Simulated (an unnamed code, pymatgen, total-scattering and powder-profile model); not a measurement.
# TiAsPRh from bulk to particle

Space group R3m (no. 160), a = 3.6100 Å, c = 21.3120 Å.

| site | atom | x | y | z |
| --- | --- | --- | --- | --- |
| 3a | Rh | 2/3 | 1/3 | 0.3239 |
| 3a | As | 1/3 | 2/3 | 0.0439 |
| 3a | Ti | 1/3 | 2/3 | 0.1632 |
| 3a | P | 2/3 | 1/3 | 0.2153 |

The structure is made up (other elements in a known structure type) and was relaxed with DFT (r2SCAN) in that symmetry; it need not be stable.

The strongest bulk X-ray lines for comparison, Q = 2π/d in Å⁻¹: 0.884 (003), 1.769 (006), 2.094 (012), 2.330 (104), 2.492 (015), 2.881 (107), 3.099 (018), 3.481 (110), 3.568 (1 0 10), 3.592 (113), 3.905 (116), 4.063 (202), 4.328 (1 0 13), 4.660 (208).

Particles are cut from the crystal about its first atom and not relaxed, so they need not be stoichiometric, and a nominal size takes in whole layers of atoms alone. The x-ray intensity is calculated by the Debye equation, I(Q) = Σ fi fj sin(Qr)/(Qr), with B = 0.41 Å², in vacuum. Maxima above Q = 0.8 Å⁻¹ and a tenth of the highest that stand out by 2 % of it or more (shoulders and weak bumps aren't listed), 20 at most, are given as Q in Å⁻¹ (height with the highest as 100, FWHM above the lower neighbouring dip in Å⁻¹, a dash where overlap or the end of the range hides it). Those well below the first Bragg line are fringes of the particle's shape; in small particles that line itself broadens and may shift down.

A rod (diameter 6 Å, length along c 24 Å), Rh7As7Ti8P10, 32 atoms:

1.85 (100, 0.46), 3.46 (78, -), 5.30 (40, 0.46).

A rod (diameter 12 Å, length along c 48 Å), Rh69As74Ti62P69, 274 atoms:

0.90 (100, 0.14), 1.33 (12, -), 1.80 (68, -), 2.02 (56, -), 3.11 (46, -), 3.55 (56, -), 5.11 (23, -).

A rod (diameter 21.6 Å, length along c 86.4 Å), Rh395As364Ti364P364, 1487 atoms:

0.90 (100, 0.06), 1.00 (11, 0.03), 1.78 (59, 0.07), 2.08 (58, 0.26), 3.09 (42, 0.20), 3.54 (56, 0.18), 3.93 (20, -), 4.62 (14, 0.18), 5.12 (17, -), 5.31 (18, 0.07).

Another particle, a sphere, gives: 0.89 (72, -), 2.07 (100, 0.40), 3.08 (58, -), 3.51 (79, 0.29), 5.06 (27, 0.54).

Q (Å⁻¹), I per atom and a bar:
```
     0.50        789 #################
     0.61       1263 ##############################
     0.72        407 #######
     0.83        688 ###############
     0.94        740 ################
     1.07        215 ##
     1.18        131 
     1.29        158 #
     1.40        142 
     1.51        211 ##
     1.62        319 #####
     1.73        407 #######
     1.84        587 ############
     1.95        926 #####################
     2.06       1155 ###########################
     2.19        916 #####################
     2.30        539 ###########
     2.41        362 ######
     2.52        325 #####
     2.63        259 ###
     2.74        198 ##
     2.85        288 ####
     2.96        528 ###########
     3.08        674 ##############
     3.19        596 ############
     3.31        583 ############
     3.42        806 ##################
     3.54        906 #####################
     3.65        701 ###############
     3.76        471 #########
     3.87        428 ########
     3.98        435 ########
     4.09        365 ######
     4.20        277 ####
     4.31        232 ###
     4.44        232 ###
     4.55        260 ###
     4.66        274 ####
     4.77        268 ####
     4.88        283 ####
     4.99        311 #####
     5.10        316 #####
     5.21        310 #####
     5.32        307 #####
     5.43        285 ####
     5.56        254 ###
     5.67        266 ####
     5.78        298 ####
     5.89        327 #####
     6.00        354 ######
```

**Question.** How large is it?

Scherrer's relation in Q reads D ≈ 2π × 0.9/ΔQ. The narrowest strong maximum with a readable width, at 3.51 Å⁻¹ with ΔQ = 0.29 Å⁻¹, gives 19 Å. That is rough: merged lines widen a maximum, a width read above overlapping tails runs narrow, and for a sphere the mean column length is 3/4 of the diameter; in other shapes each line measures the size along its own normal. The particle was a sphere (diameter 20 Å), Rh55As52Ti54P55, 216 atoms.

Small-angle scattering of one of these particles (intensity per atom):

```
Q (Å⁻¹)         I
  0.020  2.24e+05
  0.024  2.21e+05
  0.029  2.17e+05
  0.036  2.11e+05
  0.043  2.03e+05
  0.053  1.92e+05
  0.064  1.76e+05
  0.078  1.57e+05
  0.094  1.33e+05
  0.115  1.08e+05
  0.139  8.41e+04
  0.169  6.42e+04
  0.205   4.8e+04
  0.249  3.32e+04
  0.303  2.01e+04
  0.367  1.05e+04
  0.446  3.88e+03
  0.542       809
  0.658       166
  0.798       508
  0.969       915
  1.177       112
  1.429       162
```

Q: What does the Guinier range give?

ln I against Q² below Q Rg ≈ 1.1 gives Rg = 13.9 Å (from the coordinates, 14.3 Å). It is the rod (diameter 12 Å, length along c 48 Å).

Measured cost of this study's runs, whether or not they are used above (TiAsPRh), all on 4 threads of Arm Neoverse V1, shared host:

| program | run | level | atoms | k-mesh | cutoff | wall time |
| --- | --- | --- | --- | --- | --- | --- |
| pymatgen | X-ray powder pattern | – | – | – | – | 1.4 s |
| unnamed code | cell relaxation | r2SCAN | 4 | 8×8×8 | 500 eV | 2.9 min |

[Logs are printed without paths, hosts, clocks, repeated set-up lines and the standing remarks that a program may print on its own settings, such as how far it seeks lower states.]

[A formula made up here can match a known compound.]
